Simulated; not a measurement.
# Pulling apart: H, between Co atomic chains, part 3 of 4

When does the contact break, and what does it conduct before?

DFT PBE, plane waves, PAW; relaxation of a junction, electrodes held but for their tips (the session's first sound run).

So far. Step 4 (Relaxing the junction, displacement 0.3 Å): The largest force component on a free atom ends at 0.039 eV/Å, under the limit of 0.07. The apex atoms end 3.29 Å apart, and their nearest bridge atoms lie at 1.64 Å (Co–H) and 1.64 Å (Co–H). Step 5 (Transmission between the leads, displacement 0.3 Å): The transmission at the computed energy nearest the Fermi level is 0.519 and 0.818 for spin up and down, with 1 spin-up and 4 spin-down channels open in the lead.

## 6. Relaxation of the scattering region, displacement 0.6 Å

This step: DFT PBE, plane waves, PAW; relaxation of a junction, electrodes held but for their tips.

The electrodes are moved to a displacement of 0.6 Å, starting from the last relaxed geometry, with the added length put in thirds behind each tip atom and into one gap between the tips; the free atoms then relax.

The cell differs from the one that the last finished run ended in (c 27.090 → 27.390 Å).

Contents of input.yaml:

```yaml
crystal:
  lattice:
    - [7.0, 0.0, 0.0]
    - [0.0, 7.0, 0.0]
    - [0.0, 0.0, 27.39]
  atoms:
    - { symbol: Co, position: [0.5, 0.5, 0.0], spin: 2.01 }
    - { symbol: Co, position: [0.5, 0.5, 0.078495801], spin: 2.03 }
    - { symbol: Co, position: [0.5, 0.5, 0.156991603], spin: 2.03 }
    - { symbol: Co, position: [0.5, 0.5, 0.235487404], spin: 2.01 }
    - { symbol: Co, position: [0.5, 0.5, 0.318073218], spin: 2.08 }
    - { symbol: Co, position: [0.5, 0.5, 0.399074913], spin: 1.75 }
    - { symbol: H, position: [0.5, 0.5, 0.459056899] }
    - { symbol: Co, position: [0.5, 0.5, 0.522700386], spin: 1.75 }
    - { symbol: Co, position: [0.5, 0.5, 0.603479596], spin: 2.08 }
    - { symbol: Co, position: [0.5, 0.5, 0.686016795], spin: 2.0 }
    - { symbol: Co, position: [0.5, 0.5, 0.764512596], spin: 2.03 }
    - { symbol: Co, position: [0.5, 0.5, 0.843008397], spin: 2.03 }
    - { symbol: Co, position: [0.5, 0.5, 0.921504199], spin: 2.01 }
magnetization:
  spin_polarized: true
kpoints:
  mp_grid: { grid: [1, 1, 1] }
scf:
  occupations: { method: fermi_dirac, width: 0.1 }
hamiltonian:
  xc: pbe
relax:
  constraints: [{ sites: [0, 1, 2, 3, 9, 10, 11, 12] }]
  f_tol: 0.07
  max_steps: 30
basis:
  ecutwfc: "340 eV"
```

Started as:

```console
dft run input.yaml --threads 8 --pin off --max-ram 16384MiB --backend cpu --events-out ev --progress --plain --runs-dir out
```

Numbers of over 12 decimals in the logs are rounded to 6 here.

The program printed:

```text
[...]
Crystal: 13 atoms, lattice volume = 1342.110 Å³
Basis set: ecut = 340 eV, 19119 PW (Γ), exchange–correlation on 90×90×360 points (8 copies of the dense FFT grid, shifted against one another)
Bands: 138, of which v1, the nominal top of the filled ones, is band 103 counted from 1 (102 counted from 0)
Symmetry: 8 space group operations
[...]
- { symbol: Co, position: [0.5, 0.5, 0.321480] }
    - { symbol: Co, position: [0.5, 0.5, 0.399242] }
    - { symbol: H, position: [0.5, 0.5, 0.460725] }
    - { symbol: Co, position: [0.5, 0.5, 0.522211] }
    - { symbol: Co, position: [0.5, 0.5, 0.599982] }
    - { symbol: Co, position: [0.5, 0.5, 0.686017] }
    - { symbol: Co, position: [0.5, 0.5, 0.764513] }
    - { symbol: Co, position: [0.5, 0.5, 0.843008] }
    - { symbol: Co, position: [0.5, 0.5, 0.921504] }
[key lines of the parts left out:]
SCF converged after 4 iterations
Magnetization: 26.8161 μB (115.9081 up, 89.0919 down)
Free energy (F): -61491.972724 eV
Fermi energy:    -2.083147 eV
```

The job ended after 17 s (8 threads of Arm Neoverse V2, shared host; peak memory 1.3 GiB).

The steps of the relaxation:

| step | energy less that of the first step (eV) | largest force component (eV/Å) |
| --- | --- | --- |
| 1 | 0.0000 | 0.6330 |
| 2 | -0.0289 | 0.5000 |
| 3 | -0.0648 | 0.2519 |
| 4 | -0.0687 | 0.0127 |
| 5 | -0.0687 | 0.0128 |

Forces are held to the 8 operations that the run works with; a distortion that breaks them can't arise in this run.

The atoms that moved most (Å):

| atom | dx | dy | dz | length |
| --- | --- | --- | --- | --- |
| Co9 | 0.000 | 0.000 | -0.096 | 0.096 |
| Co5 | 0.000 | 0.000 | 0.093 | 0.093 |
| H7 | 0.000 | 0.000 | 0.046 | 0.046 |
| Co8 | 0.000 | 0.000 | -0.013 | 0.013 |

The largest force component on a free atom ends at 0.013 eV/Å, under the limit of 0.07. The apex atoms end 3.37 Å apart, and their nearest bridge atoms lie at 1.68 Å (Co–H) and 1.68 Å (Co–H).

## 7. Transmission between the leads, displacement 0.6 Å

This step: DFT PBE, plane waves, PAW; transmission of a junction between electrodes.

The transmission is computed for this geometry in the same way.

Contents of input.yaml:

```yaml
crystal:
  lattice:
    - [7.0, 0.0, 0.0]
    - [0.0, 7.0, 0.0]
    - [0.0, 0.0, 27.39]
  atoms:
    - { symbol: Co, position: [0.5, 0.5, 0.0], spin: 2.01 }
    - { symbol: Co, position: [0.5, 0.5, 0.078495801], spin: 2.03 }
    - { symbol: Co, position: [0.5, 0.5, 0.156991603], spin: 2.03 }
    - { symbol: Co, position: [0.5, 0.5, 0.235487404], spin: 2.01 }
    - { symbol: Co, position: [0.5, 0.5, 0.3214797451], spin: 2.11 }
    - { symbol: Co, position: [0.5, 0.5, 0.3992417792], spin: 1.81 }
    - { symbol: H, position: [0.5, 0.5, 0.4607246773] }
    - { symbol: Co, position: [0.5, 0.5, 0.5222112965], spin: 1.81 }
    - { symbol: Co, position: [0.5, 0.5, 0.5999822208], spin: 2.11 }
    - { symbol: Co, position: [0.5, 0.5, 0.686016795], spin: 2.0 }
    - { symbol: Co, position: [0.5, 0.5, 0.764512596], spin: 2.03 }
    - { symbol: Co, position: [0.5, 0.5, 0.843008397], spin: 2.03 }
    - { symbol: Co, position: [0.5, 0.5, 0.921504199], spin: 2.01 }
magnetization:
  spin_polarized: true
kpoints:
  mp_grid: { grid: [1, 1, 4] }
scf:
  occupations: { method: fermi_dirac, width: 0.05 }
hamiltonian:
  xc: pbe
output:
  transmission:
    leads: [[12, 0]]
    e_range: [-0.5, 0.5]
    de: 0.05
    kmesh: [1, 1]
    reduced_basis: true
  write_potential: true
  write_density: true
  volumetric_format: npy
basis:
  ecutwfc: "340 eV"
```

The program printed:

```text
[...]
Crystal: 13 atoms, lattice volume = 1342.110 Å³
Basis set: ecut = 340 eV, 19119 PW (Γ)
Bands: 138, of which v1, the nominal top of the filled ones, is band 103 counted from 1 (102 counted from 0)
Symmetry: 8 space group operations
[...]
k-points: 3 of 4 (time reversal used)
[...]
k-point 2 ↓: bands = [... 99 lower, -1.6372, -1.5957, -1.5508, -1.5362, -1.5018, -1.4967, -1.4496, -1.4457, ... 31 higher]
--- Transmission ---
  basis      : 349 plane waves across, 31 finite elements along
  points     : 1, standing for a mesh of 1 x 1
[...]
channels       : 1.000000e0 up, 4.000000e0 down
[...]
junction   : crystal 0 to crystal 0, -0.38 to 24.86 Å
    transmission   : 5.213118e-1 up, 7.412507e-1 down
[...]
[key lines of the parts left out:]
SCF converged after 2 iterations
Magnetization: 26.9326 μB (115.9663 up, 89.0337 down)
Free energy (F): -61492.081737 eV
Fermi energy:    -2.139836 eV
```

It took 4.8 min on 8 threads; peak memory 3.6 GiB; 36 min of CPU time.

The transmission at the computed energy nearest the Fermi level is 0.521 and 0.741 for spin up and down, with 1 spin-up and 4 spin-down channels open in the lead. The lead's Hamiltonian steps by 46.4 meV, which the program calls too much for a lead.

## 8. Relaxing the junction, displacement 0.9 Å

This step: DFT PBE, plane waves, PAW; relaxation of a junction, electrodes held but for their tips.

The electrodes are moved to a displacement of 0.9 Å, starting from the last relaxed geometry, with the added length put in thirds behind each tip atom and into one gap between the tips; the free atoms then relax.

The cell differs from the one that the last finished run ended in (c 27.390 → 27.690 Å).

Contents of input.yaml:

```yaml
crystal:
  lattice:
    - [7.0, 0.0, 0.0]
    - [0.0, 7.0, 0.0]
    - [0.0, 0.0, 27.69]
  atoms:
    - { symbol: Co, position: [0.5, 0.5, 0.0], spin: 2.01 }
    - { symbol: Co, position: [0.5, 0.5, 0.077645359], spin: 2.02 }
    - { symbol: Co, position: [0.5, 0.5, 0.155290719], spin: 2.04 }
    - { symbol: Co, position: [0.5, 0.5, 0.232936078], spin: 2.02 }
    - { symbol: Co, position: [0.5, 0.5, 0.317996758], spin: 2.11 }
    - { symbol: Co, position: [0.5, 0.5, 0.398527711], spin: 1.81 }
    - { symbol: H, position: [0.5, 0.5, 0.459344489] }
    - { symbol: Co, position: [0.5, 0.5, 0.52377636], spin: 1.81 }
    - { symbol: Co, position: [0.5, 0.5, 0.604316108], spin: 2.11 }
    - { symbol: Co, position: [0.5, 0.5, 0.689418563], spin: 2.02 }
    - { symbol: Co, position: [0.5, 0.5, 0.767063922], spin: 2.04 }
    - { symbol: Co, position: [0.5, 0.5, 0.844709281], spin: 2.02 }
    - { symbol: Co, position: [0.5, 0.5, 0.922354641], spin: 2.01 }
magnetization:
  spin_polarized: true
kpoints:
  mp_grid: { grid: [1, 1, 1] }
scf:
  occupations: { method: fermi_dirac, width: 0.1 }
hamiltonian:
  xc: pbe
relax:
  constraints: [{ sites: [0, 1, 2, 3, 9, 10, 11, 12] }]
  f_tol: 0.07
  max_steps: 30
basis:
  ecutwfc: "340 eV"
```

The program printed:

```text
[...]
Crystal: 13 atoms, lattice volume = 1356.810 Å³
Basis set: ecut = 340 eV, 19367 PW (Γ), exchange–correlation on 90×90×360 points (8 copies of the dense FFT grid, shifted against one another)
Bands: 138, of which v1, the nominal top of the filled ones, is band 103 counted from 1 (102 counted from 0)
Symmetry: 8 space group operations
[...]
- { symbol: Co, position: [0.5, 0.5, 0.321846] }
    - { symbol: Co, position: [0.5, 0.5, 0.399085] }
    - { symbol: H, position: [0.5, 0.5, 0.461164] }
    - { symbol: Co, position: [0.5, 0.5, 0.523246] }
    - { symbol: Co, position: [0.5, 0.5, 0.600464] }
    - { symbol: Co, position: [0.5, 0.5, 0.689418563] }
    - { symbol: Co, position: [0.5, 0.5, 0.767063922] }
    - { symbol: Co, position: [0.5, 0.5, 0.844709281] }
    - { symbol: Co, position: [0.5, 0.5, 0.922354641] }
[key lines of the parts left out:]
SCF converged after 6 iterations
Magnetization: 27.0151 μB (116.0076 up, 88.9924 down)
Free energy (F): -61491.894204 eV
Fermi energy:    -2.099215 eV
```

Wall time 17 s (8 threads); peak memory 1.3 GiB; 2 min of CPU time.

The steps of the relaxation:

| step | energy less that of the first step (eV) | largest force component (eV/Å) |
| --- | --- | --- |
| 1 | 0.0000 | 0.6004 |
| 2 | -0.0278 | 0.4804 |
| 3 | -0.0603 | 0.3328 |
| 4 | -0.0679 | 0.0129 |
| 5 | -0.0679 | 0.0133 |

Forces are held to the 8 operations that the run works with; a distortion that breaks them can't arise in this run.

The atoms that moved most (Å):

| atom | dx | dy | dz | length |
| --- | --- | --- | --- | --- |
| Co9 | 0.000 | 0.000 | -0.107 | 0.107 |
| Co5 | 0.000 | 0.000 | 0.107 | 0.107 |
| H7 | 0.000 | 0.000 | 0.050 | 0.050 |
| Co6 | 0.000 | 0.000 | 0.015 | 0.015 |
| Co8 | 0.000 | 0.000 | -0.015 | 0.015 |

The largest force component on a free atom ends at 0.013 eV/Å, under the limit of 0.07. The apex atoms end 3.44 Å apart, and their nearest bridge atoms lie at 1.72 Å (Co–H) and 1.72 Å (Co–H).

## 9. The open system, displacement 0.9 Å

This step: DFT PBE, plane waves, PAW; transmission of a junction between electrodes.

The transmission is computed for this geometry in the same way.

Contents of input.yaml:

```yaml
crystal:
  lattice:
    - [7.0, 0.0, 0.0]
    - [0.0, 7.0, 0.0]
    - [0.0, 0.0, 27.69]
  atoms:
    - { symbol: Co, position: [0.5, 0.5, 0.0], spin: 2.01 }
    - { symbol: Co, position: [0.5, 0.5, 0.077645359], spin: 2.02 }
    - { symbol: Co, position: [0.5, 0.5, 0.155290719], spin: 2.04 }
    - { symbol: Co, position: [0.5, 0.5, 0.232936078], spin: 2.02 }
    - { symbol: Co, position: [0.5, 0.5, 0.321846219], spin: 2.12 }
    - { symbol: Co, position: [0.5, 0.5, 0.3990850089], spin: 1.86 }
    - { symbol: H, position: [0.5, 0.5, 0.4611635634] }
    - { symbol: Co, position: [0.5, 0.5, 0.5232457747], spin: 1.86 }
    - { symbol: Co, position: [0.5, 0.5, 0.6004642336], spin: 2.12 }
    - { symbol: Co, position: [0.5, 0.5, 0.689418563], spin: 2.02 }
    - { symbol: Co, position: [0.5, 0.5, 0.767063922], spin: 2.04 }
    - { symbol: Co, position: [0.5, 0.5, 0.844709281], spin: 2.02 }
    - { symbol: Co, position: [0.5, 0.5, 0.922354641], spin: 2.01 }
magnetization:
  spin_polarized: true
kpoints:
  mp_grid: { grid: [1, 1, 4] }
scf:
  occupations: { method: fermi_dirac, width: 0.05 }
hamiltonian:
  xc: pbe
output:
  transmission:
    leads: [[12, 0]]
    e_range: [-0.5, 0.5]
    de: 0.05
    kmesh: [1, 1]
    reduced_basis: true
  write_potential: true
  write_density: true
  volumetric_format: npy
basis:
  ecutwfc: "340 eV"
```

The program printed:

```text
[...]
k-point 2 ↓: bands = [... 99 lower, -1.6952, -1.6547, -1.5635, -1.5536, -1.5060, -1.5039, -1.5024, -1.4583, ... 31 higher]
--- Transmission ---
  basis      : 349 plane waves across, 32 finite elements along
  points     : 1, standing for a mesh of 1 x 1
[...]
channels       : 1.000000e0 up, 4.000000e0 down
[...]
junction   : crystal 0 to crystal 0, -0.38 to 25.16 Å
    transmission   : 5.132155e-1 up, 6.749113e-1 down
[...]
[key lines of the parts left out:]
SCF converged after 2 iterations
Magnetization: 26.9842 μB (115.9921 up, 89.0079 down)
Free energy (F): -61491.981907 eV
Fermi energy:    -2.130060 eV
```

The job ended after 6.7 min (8 threads; peak memory 3.6 GiB; 50 min of CPU time).

The transmission by energy, zero at the Fermi level:

| energy (eV) | spin up | spin down |
| --- | --- | --- |
| -0.500 | 0.506 | 0.298 |
| -0.450 | 0.506 | 0.312 |
| -0.400 | 0.506 | 0.326 |
| -0.350 | 0.507 | 0.341 |
| -0.300 | 0.508 | 0.359 |
| -0.250 | 0.508 | 0.381 |
| -0.200 | 0.509 | 0.408 |
| -0.150 | 0.510 | 0.446 |
| -0.100 | 0.511 | 0.497 |
| -0.050 | 0.512 | 0.570 |
| 0.000 | 0.513 | 0.675 |
| 0.050 | 0.514 | 0.822 |
| 0.100 | 0.515 | 1.02 |
| 0.150 | 0.516 | 1.25 |
| 0.200 | 0.516 | 1.48 |
| 0.250 | 0.516 | 1.68 |
| 0.300 | 0.516 | 1.82 |
| 0.350 | 0.516 | 1.89 |
| 0.400 | 0.516 | 1.83 |
| 0.450 | 0.515 | 1.59 |
| 0.500 | 0.514 | 1.29 |

The transmission at the computed energy nearest the Fermi level is 0.513 and 0.675 for spin up and down, with 1 spin-up and 4 spin-down channels open in the lead. The lead's Hamiltonian steps by 46.0 meV, which the program calls too much for a lead.

## 10. Relaxation of the scattering region, displacement 1.2 Å

This step: DFT PBE, plane waves, PAW; relaxation of a junction, electrodes held but for their tips.

The electrodes are moved to a displacement of 1.2 Å, starting from the last relaxed geometry, with the added length put in thirds behind each tip atom and into one gap between the tips; the free atoms then relax.

The cell differs from the one that the last finished run ended in (c 27.690 → 27.990 Å).

Contents of input.yaml:

```yaml
crystal:
  lattice:
    - [7.0, 0.0, 0.0]
    - [0.0, 7.0, 0.0]
    - [0.0, 0.0, 27.99]
  atoms:
    - { symbol: Co, position: [0.5, 0.5, 0.0], spin: 2.02 }
    - { symbol: Co, position: [0.5, 0.5, 0.076813147], spin: 2.02 }
    - { symbol: Co, position: [0.5, 0.5, 0.153626295], spin: 2.05 }
    - { symbol: Co, position: [0.5, 0.5, 0.230439443], spin: 2.03 }
    - { symbol: Co, position: [0.5, 0.5, 0.318396635], spin: 2.12 }
    - { symbol: Co, position: [0.5, 0.5, 0.398380275], spin: 1.86 }
    - { symbol: H, position: [0.5, 0.5, 0.459793464] }
    - { symbol: Co, position: [0.5, 0.5, 0.524782976], spin: 1.86 }
    - { symbol: Co, position: [0.5, 0.5, 0.604746503], spin: 2.12 }
    - { symbol: Co, position: [0.5, 0.5, 0.69274741], spin: 2.03 }
    - { symbol: Co, position: [0.5, 0.5, 0.769560557], spin: 2.05 }
    - { symbol: Co, position: [0.5, 0.5, 0.846373705], spin: 2.02 }
    - { symbol: Co, position: [0.5, 0.5, 0.923186853], spin: 2.02 }
magnetization:
  spin_polarized: true
kpoints:
  mp_grid: { grid: [1, 1, 1] }
scf:
  occupations: { method: fermi_dirac, width: 0.1 }
hamiltonian:
  xc: pbe
relax:
  constraints: [{ sites: [0, 1, 2, 3, 9, 10, 11, 12] }]
  f_tol: 0.07
  max_steps: 30
basis:
  ecutwfc: "340 eV"
```

The program printed:

```text
[...]
Crystal: 13 atoms, lattice volume = 1371.510 Å³
Basis set: ecut = 340 eV, 19665 PW (Γ), exchange–correlation on 90×90×360 points (8 copies of the dense FFT grid, shifted against one another)
Bands: 138, of which v1, the nominal top of the filled ones, is band 103 counted from 1 (102 counted from 0)
Symmetry: 8 space group operations
[...]
- { symbol: Co, position: [0.500000, 0.500000, 0.399093] }
    - { symbol: H, position: [0.500000, 0.500000, 0.461551] }
    - { symbol: Co, position: [0.500000, 0.500000, 0.524007] }
    - { symbol: Co, position: [0.500000, 0.500000, 0.600447] }
    - { symbol: Co, position: [0.500000, 0.500000, 0.692747] }
    - { symbol: Co, position: [0.500000, 0.500000, 0.769561] }
    - { symbol: Co, position: [0.500000, 0.500000, 0.846373705] }
    - { symbol: Co, position: [0.500000, 0.500000, 0.923187] }
[key lines of the parts left out:]
SCF converged after 6 iterations
Magnetization: 27.1891 μB (116.0946 up, 88.9054 down)
Free energy (F): -61491.808239 eV
Fermi energy:    -2.114641 eV
```

Run time: 14 s. Hardware: 8 threads; peak memory 1.3 GiB.

The largest force component on a free atom ends at 0.006 eV/Å, under the limit of 0.07. The apex atoms end 3.50 Å apart, and their nearest bridge atoms lie at 1.75 Å (Co–H) and 1.75 Å (Co–H).

## 11. Transmission between the leads, displacement 1.2 Å

This step: DFT PBE, plane waves, PAW; transmission of a junction between electrodes.

The transmission is computed for this geometry in the same way.

Contents of input.yaml:

```yaml
crystal:
  lattice:
    - [7.0, 0.0, 0.0]
    - [0.0, 7.0, 0.0]
    - [0.0, 0.0, 27.99]
  atoms:
    - { symbol: Co, position: [0.5, 0.5, 0.0], spin: 2.02 }
    - { symbol: Co, position: [0.5, 0.5, 0.076813147], spin: 2.02 }
    - { symbol: Co, position: [0.5, 0.5, 0.153626295], spin: 2.05 }
    - { symbol: Co, position: [0.5, 0.5, 0.230439443], spin: 2.03 }
    - { symbol: Co, position: [0.5, 0.5, 0.3226326686], spin: 2.14 }
    - { symbol: Co, position: [0.5, 0.5, 0.3990927934], spin: 1.9 }
    - { symbol: H, position: [0.5, 0.5, 0.4615514695] }
    - { symbol: Co, position: [0.5, 0.5, 0.524007088], spin: 1.9 }
    - { symbol: Co, position: [0.5, 0.5, 0.6004465015], spin: 2.14 }
    - { symbol: Co, position: [0.5, 0.5, 0.69274741], spin: 2.03 }
    - { symbol: Co, position: [0.5, 0.5, 0.769560557], spin: 2.05 }
    - { symbol: Co, position: [0.5, 0.5, 0.846373705], spin: 2.02 }
    - { symbol: Co, position: [0.5, 0.5, 0.923186853], spin: 2.02 }
magnetization:
  spin_polarized: true
kpoints:
  mp_grid: { grid: [1, 1, 4] }
scf:
  occupations: { method: fermi_dirac, width: 0.05 }
hamiltonian:
  xc: pbe
output:
  transmission:
    leads: [[12, 0]]
    e_range: [-0.5, 0.5]
    de: 0.05
    kmesh: [1, 1]
    reduced_basis: true
  write_potential: true
  write_density: true
  volumetric_format: npy
basis:
  ecutwfc: "340 eV"
```

The program printed:

```text
[...]
Crystal: 13 atoms, lattice volume = 1371.510 Å³
Basis set: ecut = 340 eV, 19665 PW (Γ)
Bands: 138, of which v1, the nominal top of the filled ones, is band 103 counted from 1 (102 counted from 0)
Symmetry: 8 space group operations
[...]
k-points: 3 of 4 (time reversal used)
[...]
k-point 2 ↓: bands = [... 99 lower, -1.7461, -1.7088, -1.5758, -1.5687, -1.5532, -1.5082, -1.5035, -1.4675, ... 31 higher]
--- Transmission ---
  basis      : 349 plane waves across, 32 finite elements along
  points     : 1, standing for a mesh of 1 x 1
[...]
channels       : 1.000000e0 up, 4.000000e0 down
[...]
junction   : crystal 0 to crystal 0, -0.38 to 25.46 Å
    transmission   : 4.899079e-1 up, 6.109010e-1 down
[...]
[key lines of the parts left out:]
SCF converged after 2 iterations
Magnetization: 27.0108 μB (116.0054 up, 88.9946 down)
Free energy (F): -61491.819972 eV
Fermi energy:    -2.117102 eV
```

Wall time 5.4 min (8 threads); peak memory 3.7 GiB.

The transmission at the computed energy nearest the Fermi level is 0.490 and 0.611 for spin up and down, with 1 spin-up and 4 spin-down channels open in the lead. The lead's Hamiltonian steps by 43.2 meV, which the program calls too much for a lead.

[end of part 3 of 4]

[Logs are printed without paths, hosts, clocks, repeated set-up lines and the standing remarks that a program may print on its own settings, such as how far it seeks lower states.]

[Hosts, paths, dates, database ids (printed as entryN), source tags and the programs' standing remarks are cut or masked in the printed files.]
